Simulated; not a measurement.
# HgTe (model cell, started as NiAs type): phonon inputs changed

Which inputs matter for the phonons of HgTe (model cell, started as NiAs type), and which break the run?

Method: DFT PBE, scalar-relativistic, plane waves, PAW.

The structure was built from a prototype and need not be the compound's stable phase.

## 1. Set-up

The structure is hexagonal, space group P6_3/mmc (No. 194). Conventional cell: a = 4.265 Å, b = 4.265 Å, c = 7.467 Å, α = 90.00°, β = 90.00°, γ = 120.00°. Hg has 6 Te at 3.09 Å nearest. Te has 6 Hg at 3.09 Å nearest. Farther neighbours and most contacts between anions are not listed.

## 2. Linear response at the zone centre

The cell comes from relaxations at this level that are not shown. The zone centre comes first: it holds the modes that light can see, as far as symmetry allows. No field response is asked, since the mesh shows no gap.

input.yaml reads:

```yaml
crystal:
  lattice:
    - [4.2647185345, 2.7785e-06, 0.0]
    - [-2.1323616735, 3.6933532016, 0.0]
    - [0.0, 0.0, 7.4670364397]
  atoms:
    - { symbol: Hg, position: [0.0, 0.0, 0.0] }
    - { symbol: Hg, position: [0.0, 0.0, 0.5] }
    - { symbol: Te, position: [0.3333333333, 0.6666666667, 0.25] }
    - { symbol: Te, position: [0.6666666667, 0.3333333333, 0.75] }
kpoints:
  mp_grid: { grid: [10, 10, 6] }
hamiltonian:
  xc: pbe
scf:
  occupations: { method: methfessel_paxton, width: 0.15 }
output:
  eigenvalues: true
phonons:
  method: dfpt
```

Started as:

```bash
dft run input.yaml --threads 4 --pin off --max-ram 7168MiB --backend cpu --events-out ev --progress --plain --runs-dir out
```

Numbers of over 12 decimals in the logs are rounded to 6 here.

The program printed:

```text
Engine: dft, x86_64-unknown-linux-gnu
Pseudopotentials: kind: paw
Pseudopotential: Hg, paw, valence charge 20, recommended cutoff 420 eV (normal), Hg.paw
Pseudopotential: Te, paw, valence charge 16, recommended cutoff 420 eV (normal), Te.paw
Functional definition: PBE
  parameter kappa = 0.804
  parameter beta = 0.066725
  exchange = pbe_x(kappa = kappa, mu = beta*pi^2/3)
  correlation = pbe_c(beta = beta)
Crystal: 4 atoms, lattice volume = 117.614 Å³
Basis set: ecut = 420 eV, 2299 PW (Γ), exchange–correlation on 60×60×100 points (8 copies of the dense FFT grid, shifted against one another)
Bands: 44, of which v1, the nominal top of the filled ones, is band 36 counted from 1 (35 counted from 0)
Symmetry: 24 space group operations
k-points: 172 of 600 (irreducible under 2 space group operations, time reversal used)
Non-local potential: Hg, projectors of the file, l = 0: 3, l = 1: 2, l = 2: 2, l = 3: 1
Non-local potential: Te, projectors of the file, l = 0: 2, l = 1: 2, l = 2: 2, l = 3: 2
PAW form: soft (Blöchl's): semilocal exchange-correlation on the pseudo side does not see the compensation charge
PAW one-centre angular grid: Hg, 590 points (default); XC on 64 Gauss nodes
PAW one-centre angular grid: Te, 590 points (default); XC on 64 Gauss nodes
Initial density: superposition of atomic densities (neutral atoms: chi_scale 0, normalization atom), corrected by the library's trained network
Initial wavefunctions: pseudopotential atomic-orbital guess
Functional: x = pbe(κ = 0.804, μ = 0.219515), c = pbe(β = 0.066725)
SCF iter   1: F=—  HF=-41586.689501 eV  |F-HF|=—  |Δ(HF+E_count)|=         —  Δρ=1.43e-3  dr2=2.80e-3  ethr=1.77e-3  ⟨swp⟩=7.8  Hψ=29938  notcnv=0  defer=41
preconditioner: auto → LDOS  [metal: Δε(μ)=0.035 eV  Ē_g=10.257 eV  σ=0.150 eV  W_gap=0.19  n_scr=34 (ndim 8)  ℏωp=20.5 eV  f_vac=0.044  D(μ)=1.71/eV (n_scr^D=2)  β→1.0]
SCF iter   2: F=—  HF=-41586.690017 eV  |F-HF|=—  |Δ(HF+E_count)|=   5.16e-4  S|Δr|=    0.00e0  Δρ=5.35e-4  dr2=2.46e-4  ethr=3.89e-6  ⟨swp⟩=3.7  Hψ=18384  notcnv=0  defer=41
SCF iter   3: F=—  HF=-41586.690021 eV  |F-HF|=—  |Δ(HF+E_count)|=   4.69e-6  S|Δr|=    0.00e0  Δρ=1.64e-4  dr2=3.27e-5  ethr=3.42e-7  ⟨swp⟩=2.0  Hψ=13028  notcnv=0  defer=41
SCF iter   4: F=—  HF=-41586.690019 eV  |F-HF|=—  |Δ(HF+E_count)|=   1.87e-6  S|Δr|=    0.00e0  Δρ=6.90e-5  dr2=5.07e-6  ethr=4.55e-8  ⟨swp⟩=2.0  Hψ=13034  notcnv=0  defer=41
SCF iter   5: F=—  HF=-41586.690016 eV  |F-HF|=—  |Δ(HF+E_count)|=   3.41e-6  S|Δr|=    0.00e0  Δρ=1.29e-5  dr2=1.80e-7  ethr=7.05e-9  ⟨swp⟩=2.0  Hψ=10050  notcnv=0  defer=41
SCF iter   6: F=—  HF=-41586.690016 eV  |F-HF|=—  |Δ(HF+E_count)|=   3.36e-8  S|Δr|=    0.00e0  Δρ=2.94e-6  dr2=7.37e-9  ethr=2.49e-10  ⟨swp⟩=2.0  Hψ=12049  notcnv=0  defer=41
SCF iter   7: F=—  HF=-41586.690016 eV  |F-HF|=—  |Δ(HF+E_count)|=   2.07e-9  S|Δr|=    0.00e0  Δρ=4.06e-7  dr2=1.33e-10  ethr=1.02e-11  ⟨swp⟩=2.0  Hψ=13263  notcnv=0  defer=41
SCF iter   8: F=-41586.690016 eV  HF=-41586.690016 eV  |F-HF|=1.46e-11  |Δ(HF+E_count)|=  1.31e-10  S|Δr|=    0.00e0  Δρ=6.66e-8  dr2=2.25e-12  ethr=1.00e-12  ⟨swp⟩=12.1  Hψ=43804  notcnv=0
SCF 1 converged in 8 iterations: F = -41586.690016 eV  dr2 = 2.25e-12
  greatest PAW one-centre occupation: 1.000 electrons in one spin orbital (limit 2), on the Hg atom at site 1 (counted from 0), in its partial waves of l = 0
DFPT response loops at Γ: preconditioner auto → Kerker (q_TF=auto, 2.514 Å⁻¹) (partly filled bands, converged f_vac=0.042); β = 1.00, the filter's whole step (`scf.mixing.beta` (0.50) is not read by the response loops under this deck's `scf.mixing.preconditioner`; to damp them name `kerker` or `kerker_dos`, under which they read `scf.mixing.beta`, and type it under 1.00, their step now; both keys bind the ground state too); Broyden in place of MSR1
SCF converged after 8 iterations
Stability not checked: this state was not tested for a lower state beside it, because cold or Methfessel-Paxton smearing, or corrected tetrahedra, fill the levels in a way that the test cannot read (fill_not_monotonic; see scf.lower_state_search)
Free energy (F): -41586.690016 eV
Harris-Foulkes:  -41586.690016 eV  (|F-HF|=1.46e-11)
Internal energy: -41586.689625 eV  (E = F + TS)
E sigma→0 (E₀):  -41586.689918 eV
Entropy (-TS):   -0.000391 eV (-0.098 meV/atom)
Fermi energy:    10.472399 eV
--- Per-component energies (eV) ---
  E_band       = -1393.606766
  E_kinetic    = 1566.163098
  E_local      = -8228.903206  (includes V_loc(G=0)·N_el)
  E_nonlocal   = -475.233908
  E_hartree    = 4058.983477
  E_xc         = -688.192268
  E_vxc        = -731.220738  (∫ρ·V_xc dr)
  E_paw        = -29213.379372  (= ΣΔE_a)
  E_vpaw       = -1642.380355  (= ΣTr[D̂ρ^β])
  E_aug_tail   = 0.001389  (compensation charges beyond the density's cutoff)
  E_ewald      = -8606.128835
  E_smearing   = -0.000391  (= −TS)
  E_closure    = 0.000000  (closes the sum)
  Σ components = -41586.690016   (vs F -41586.690016, Δ=0.00e0)
--- Band table (eV; the first three rows and the last of 172) ---
  k-point 0: bands = [... 32 lower, 9.4647, 9.9701, 9.9701, 10.8690, 10.8690, 13.3596, 14.8920, 15.6485, ... 4 higher]
  k-point 1: bands = [... 32 lower, 10.0331, 10.0331, 10.4190, 10.8121, 10.8121, 13.2736, 14.8987, 15.6707, ... 4 higher]
  k-point 2: bands = [... 32 lower, 10.2035, 10.2035, 10.6537, 10.6537, 11.4337, 12.9350, 15.0571, 15.7520, ... 4 higher]
  k-point 171: bands = [... 32 lower, 7.6966, 8.3482, 8.8525, 9.5514, 10.4335, 12.8638, 14.4788, 15.6124, ... 4 higher]
--- Phonons (Γ-DFPT): 4 representative perturbations + reference, on 172 of 600 k-points (Σ response iterations 12) ---
  k mesh reduced under 2 symmetry operations, with k and −k counted as one. Each operation leaves every solved perturbation unchanged. A smaller set is not used because it would not reduce the number of displacements times k-points to solve
  ASR residual: 4.006e-4 → 0.000e0 eV/Å²; symmetrization residual: 2.026e-4 eV/Å²
  ASR residual per site (eV/Å²): 2.72e-4 2.72e-4 4.01e-4 4.01e-4
  Γ frequencies (cm⁻¹): 0.00 0.00 0.00 28.94 28.94 47.82 47.82 67.69 77.08 77.08 83.51 86.00
  non-analytic LO–TO correction: not included (Born effective charges unavailable; polar crystals: no LO–TO splitting at Γ)
```

It took 33 s on 4 threads of AMD EPYC 9R45, shared host; peak memory 2.5 GiB.

Reading the cycles: dr2 is the Hartree energy of the density residual (eV), the measure of convergence; HF is the Harris–Foulkes estimate of the energy, which meets the free energy F at convergence.

Numbers from this step:

- volume per atom: 29.40 Å³
- gap on the k-mesh: 0 eV
- sum-rule residual before enforcement: 4.01e-4 eV/Å²
- point group: 6/mmm
- highest optical mode at the zone centre (no LO-TO term): 86 cm⁻¹
- lowest optical zone-centre mode: 28.94 cm⁻¹

Patterns of degenerate modes are one choice out of their space. The modes at Γ (shares of kinetic energy by element, %):

| mode | frequency (cm⁻¹) | symmetry | Hg % | Te % |
| --- | --- | --- | --- | --- |
| 1 | 0.0 | acoustic | 61 | 39 |
| 2 | 0.0 | acoustic | 61 | 39 |
| 3 | 0.0 | acoustic | 61 | 39 |
| 4 | 28.9 | E2g | 0 | 100 |
| 5 | 28.9 | E2g | 0 | 100 |
| 6 | 47.8 | E2u | 100 | 0 |
| 7 | 47.8 | E2u | 100 | 0 |
| 8 | 67.7 | A2u | 39 | 61 |
| 9 | 77.1 | E1u | 39 | 61 |
| 10 | 77.1 | E1u | 39 | 61 |
| 11 | 83.5 | B2u | 100 | 0 |
| 12 | 86.0 | B1g | 0 | 100 |

Displacements in mode 5 (28.9 cm⁻¹), the largest set to 1:
```
Hg1  0.00  0.00  0.00
Hg2  0.00  0.00  0.00
Te3  0.00 -1.00  0.00
Te4  0.00  1.00  0.00
```

Displacements in mode 10 (77.1 cm⁻¹), the largest set to 1:
```
Hg1  0.00 -0.64  0.00
Hg2  0.00 -0.64  0.00
Te3  0.00  1.00  0.00
Te4  0.00  1.00  0.00
```

Before it was imposed, the acoustic sum rule was missed by 4.0e-4 eV/Å². Small misses are needed for a sound result but don't prove that mesh and cutoff are converged. The lowest optical mode is real, 28.9 cm⁻¹.

## 3. Phonons on a q mesh

The mesh has a single point along some directions, so zone-edge points there are not solved. Linear response on a 2×2×1 q mesh gives force constants as far as a supercell of that size would.

Changes to input.yaml since step 2:

```diff
@@ -20 +20,9 @@
   method: dfpt
+  qmesh: [2, 2, 1]
+  temperatures: { t_max: 1000, t_step: 50 }
+  qpath:
+    path:
+      - [[0.0, 0.0, 0.0], [0.5, 0.0, 0.0], [0.33333333, 0.33333333, 0.0], [0.0, 0.0, 0.0], [0.0, 0.0, 0.5], [0.5, 0.0, 0.5], [0.33333333, 0.33333333, 0.5], [0.0, 0.0, 0.5]]
+      - [[0.5, 0.0, 0.5], [0.5, 0.0, 0.0]]
+      - [[0.33333333, 0.33333333, 0.5], [0.33333333, 0.33333333, 0.0]]
+    npoints: 10
```

The program printed:

```text
[...]
Crystal: 4 atoms, lattice volume = 117.614 Å³
Basis set: ecut = 420 eV, 2299 PW (Γ), exchange–correlation on 60×60×100 points (8 copies of the dense FFT grid, shifted against one another)
Bands: 44, of which v1, the nominal top of the filled ones, is band 36 counted from 1 (35 counted from 0)
Symmetry: 24 space group operations
k-points: 56 of 600
[...]
SCF iter   1: F=—  HF=-41586.689508 eV  |F-HF|=—  |Δ(HF+E_count)|=         —  Δρ=1.43e-3  dr2=2.80e-3  ethr=1.77e-3  ⟨swp⟩=7.6  Hψ=9747  notcnv=0  defer=13
[...]
SCF iter   8: F=-41586.690016 eV  HF=-41586.690016 eV  |F-HF|=1.46e-11  |Δ(HF+E_count)|=  1.31e-10  S|Δr|=    0.00e0  Δρ=6.68e-8  dr2=2.26e-12  ethr=1.00e-12  ⟨swp⟩=12.0  Hψ=14127  notcnv=0
SCF 1 converged in 8 iterations: F = -41586.690016 eV  dr2 = 2.26e-12
[...]
phonons: the bands overlap, so this run is a metal and interpolates without the dipole-dipole term. If the crystal is really an insulator or semiconductor, its LO-TO splitting is missing
NSCF: frozen V_eff on 56 k-points
WARN: eigensolver did not converge (k=20): 1 band(s) unlocked after 20 sweeps at ethr=2.84e-12 eV (storage-precision floor; scheduled 1.00e-12 eV) (lowest unlocked band 43, counted from 0; max residual 7.52e-6 eV among the unlocked bands, 7.52e-6 eV over every band; other slots of this pass that fall short are told together in one closing line; warning suppressed until the next SCF loop or pass starts)
[...]
DFPT response loops at q = (0, 0, 0) (fractional): preconditioner auto → Kerker (q_TF=auto, 2.514 Å⁻¹) (partly filled bands, converged f_vac=0.042); β = 1.00, the filter's whole step (`scf.mixing.beta` (0.50) is not read by the response loops under this deck's `scf.mixing.preconditioner`; to damp them name `kerker` or `kerker_dos`, under which they read `scf.mixing.beta`, and type it under 1.00, their step now; both keys bind the ground state too); Broyden in place of MSR1
[...]
SCF converged after 8 iterations
[...]
Free energy (F): -41586.690016 eV
[...]
Internal energy: -41586.689625 eV  (E = F + TS)
E sigma→0 (E₀):  -41586.689918 eV
Entropy (-TS):   -0.000391 eV (-0.098 meV/atom)
Fermi energy:    10.472399 eV
[...]
--- Band table (eV; the first three rows and the last of 56) ---
  k-point 0: bands = [... 32 lower, 9.4647, 9.9701, 9.9701, 10.8690, 10.8690, 13.3596, 14.8920, 15.6485, ... 4 higher]
  k-point 1: bands = [... 32 lower, 10.0331, 10.0331, 10.4190, 10.8121, 10.8121, 13.2736, 14.8987, 15.6707, ... 4 higher]
  k-point 2: bands = [... 32 lower, 10.2035, 10.2035, 10.6537, 10.6537, 11.4337, 12.9350, 15.0571, 15.7520, ... 4 higher]
  k-point 55: bands = [... 32 lower, 7.4342, 7.4342, 10.1438, 10.1438, 11.4164, 11.4164, 13.6581, 13.6581, ... 4 higher]
--- Phonons (Γ-DFPT): 4 representative perturbations + reference (Σ response iterations 12) ---
  ASR residual: 3.690e-4 → 0.000e0 eV/Å²; symmetrization residual: 4.967e-5 eV/Å²
  ASR residual per site (eV/Å²): 2.68e-4 2.68e-4 3.69e-4 3.69e-4
[...]
--- Phonons (arbitrary-q DFPT): 2 irreducible q on the 2×2×1 mesh ---
  q = [0.0000, 0.0000, 0.0000] (star 1, of the zone-centre solve; hermiticity 3.08e-5, symmetrization 1.40e-6): -0.00 0.00 0.00 28.94 28.94 47.82 47.82 67.69 77.08 77.08 83.51 86.00
  q = [0.0000, -0.5000, 0.0000] (star 3, 6 solved perturbations in 1320 linear systems a pass and spin channel, the states on 304 of 600 k-point pairs; hermiticity 1.82e-5, symmetrization 1.42e-6): -31.77 20.90 32.81 34.02 40.41 53.04 53.66 75.71 89.18 91.59 97.44 112.28
  sum rule: each row above includes the acoustic sum rule's correction from the zone centre's row sums; it moved no ω² by more than (0.89 cm⁻¹)²
  mesh force constants: q→R imaginary residual 2.45e-17; ASR residual 3.690e-4 → 0.000e0 eV/Å²; symmetrization residual 2.665e-15 eV/Å²
  interpolated dispersion: 93 rows × 12 modes
  density of states and harmonic sums: on the 18×18×9 q-mesh, interpolated from the force constants of a 2×2×1 supercell (no non-analytic term)
  largest difference from the sums on the solved wave vectors: F 2.62e-1 eV, S 3.48e-4 and C_V 8.57e-5 eV/K
  zero-point energy: 0.043020 eV/cell   skipped modes (ω ≤ 0): 106, of them read as no rigid motion or as one in doubt: 103 (5.072e-1 modes/cell left out, lowest -31.77 cm⁻¹)   left out of the sums: 4.24e-2 of the cell's modes: C_V's classical limit lies that fraction below 3 k_B per atom; for a crystal, a wire or a layer, F and S can be off by more, and a phonons.interpolated_qmesh denser along its periods is the remedy for the sampling
```

Elapsed: 90 s, on 4 threads; peak memory 3.4 GiB; 5.7 min of CPU time.

This step gave:

```
sum-rule residual before enforcement                          : 3.69e-4 eV/Å²
lowest mode on the q mesh (acoustic modes at Γ apart)         : -31.77 cm⁻¹
highest frequency at a solved wavevector (no LO-TO term at Γ) : 112.3 cm⁻¹
```

Frequencies (cm⁻¹) solved at each irreducible wavevector; negative means imaginary. Frequencies by wavevector, by row:

| q in reciprocal lattice units | star | mode 1 | mode 2 | mode 3 | mode 4 | mode 10 | mode 11 | mode 12 |
| --- | --- | --- | --- | --- | --- | --- | --- | --- |
| 0 0 0 | 1 | 0 | 0 | 0 | 28.9 | 77.1 | 83.5 | 86 |
| 0 -0.5 0 | 3 | -31.8 | 20.9 | 32.8 | 34 | 91.6 | 97.4 | 112.3 |

Symmetry leaves 2 wavevectors to solve. The lowest mode among them, the acoustic zeros apart, lies at q = (0, -0.5, 0) and is imaginary, 31.8i cm⁻¹, so the energy falls along it.

## 4. Test: SCF threshold 1e-05 eV

The change under test: SCF threshold 1e-05 eV. Left out, the threshold of a response run is 1e-10 eV or tighter, since second derivatives need a tighter ground state than energies do; the typed value is looser. Against the base run the input also has a cap on SCF iterations.

Changes to input.yaml since step 3:

```diff
@@ -16,2 +16,4 @@
   occupations: { method: methfessel_paxton, width: 0.15 }
+  max_iter: 90
+  convergence: { dr2_threshold: 1.0e-05 }
 output:
```

The program printed:

```text
[...]
Crystal: 4 atoms, lattice volume = 117.614 Å³
Basis set: ecut = 420 eV, 2299 PW (Γ), exchange–correlation on 60×60×100 points (8 copies of the dense FFT grid, shifted against one another)
Bands: 44, of which v1, the nominal top of the filled ones, is band 36 counted from 1 (35 counted from 0)
Symmetry: 24 space group operations
k-points: 56 of 600
[...]
SCF iter   1: F=—  HF=-41586.689508 eV  |F-HF|=—  |Δ(HF+E_count)|=         —  Δρ=1.43e-3  dr2=2.80e-3  ethr=1.77e-3  ⟨swp⟩=7.6  Hψ=9747  notcnv=0  defer=13
[...]
SCF iter   4: F=-41586.690014 eV  HF=-41586.690017 eV  |F-HF|=3.49e-6  |Δ(HF+E_count)|=   5.64e-6  S|Δr|=    0.00e0  Δρ=6.89e-5  dr2=5.07e-6  ethr=1.39e-8  ⟨swp⟩=15.4  Hψ=23446  notcnv=0
SCF 1 converged in 4 iterations: F = -41586.690014 eV  dr2 = 5.07e-6
[...]
SCF converged after 4 iterations
[...]
Free energy (F): -41586.690014 eV
[...]
Internal energy: -41586.689615 eV  (E = F + TS)
E sigma→0 (E₀):  -41586.689914 eV
Entropy (-TS):   -0.000399 eV (-0.100 meV/atom)
Fermi energy:    10.472239 eV
[...]
--- Band table (eV; the first three rows and the last of 56) ---
  k-point 0: bands = [... 32 lower, 9.4652, 9.9699, 9.9699, 10.8687, 10.8687, 13.3595, 14.8921, 15.6484, ... 4 higher]
  k-point 1: bands = [... 32 lower, 10.0329, 10.0329, 10.4192, 10.8117, 10.8117, 13.2735, 14.8988, 15.6706, ... 4 higher]
  k-point 2: bands = [... 32 lower, 10.2032, 10.2032, 10.6533, 10.6533, 11.4337, 12.9348, 15.0572, 15.7519, ... 4 higher]
  k-point 55: bands = [... 32 lower, 7.4342, 7.4342, 10.1438, 10.1438, 11.4161, 11.4161, 13.6583, 13.6583, ... 4 higher]
[...]
ASR residual: 5.674e-2 → 0.000e0 eV/Å²; symmetrization residual: 2.353e-7 eV/Å²
  ASR residual per site (eV/Å²): 5.67e-2 5.67e-2 4.16e-2 4.16e-2
[...]
--- Phonons (arbitrary-q DFPT): 2 irreducible q on the 2×2×1 mesh ---
[...]
interpolated dispersion: 93 rows × 12 modes
[...]
```

Run time: 1.8 min. Hardware: 4 threads; peak memory 3.4 GiB.

This step gave:

```yaml
sum_rule_residual_before_enforcement: 0.05674 eV/Å²
highest_optical_mode_at_the_zone_centre_no_lo_to_term: 86.01 cm⁻¹
lowest_optical_zone_centre_mode: 28.92 cm⁻¹
lowest_mode_on_the_q_mesh_acoustic_modes_at_gamma_apart: -31.71 cm⁻¹
```

Frequencies (cm⁻¹) solved at each irreducible wavevector; negative means imaginary. Frequencies by wavevector, by row:

| q in reciprocal lattice units | star | mode 1 | mode 2 | mode 3 | mode 4 | mode 10 | mode 11 | mode 12 |
| --- | --- | --- | --- | --- | --- | --- | --- | --- |
| 0 0 0 | 1 | 0 | 0 | 0 | 28.9 | 77.1 | 83.5 | 86 |
| 0 -0.5 0 | 3 | -31.7 | 20.9 | 32.8 | 34 | 91.6 | 97.5 | 112.3 |

Patterns of degenerate modes are one choice out of their space. Modes at Γ, with each element's share of the kinetic energy:

(Unchanged from step 2.)

With SCF threshold 1e-05 eV the modes on the same q mesh, paired by rank, move by up to 0.1 cm⁻¹.

(Continued in part 2 of 2.)

[Logs are printed without paths, hosts, clocks, repeated set-up lines and the standing remarks that a program may print on its own settings, such as how far it seeks lower states.]

[Hosts, paths, dates, database ids (printed as entryN), source tags and the programs' standing remarks are cut or masked in the printed files.]
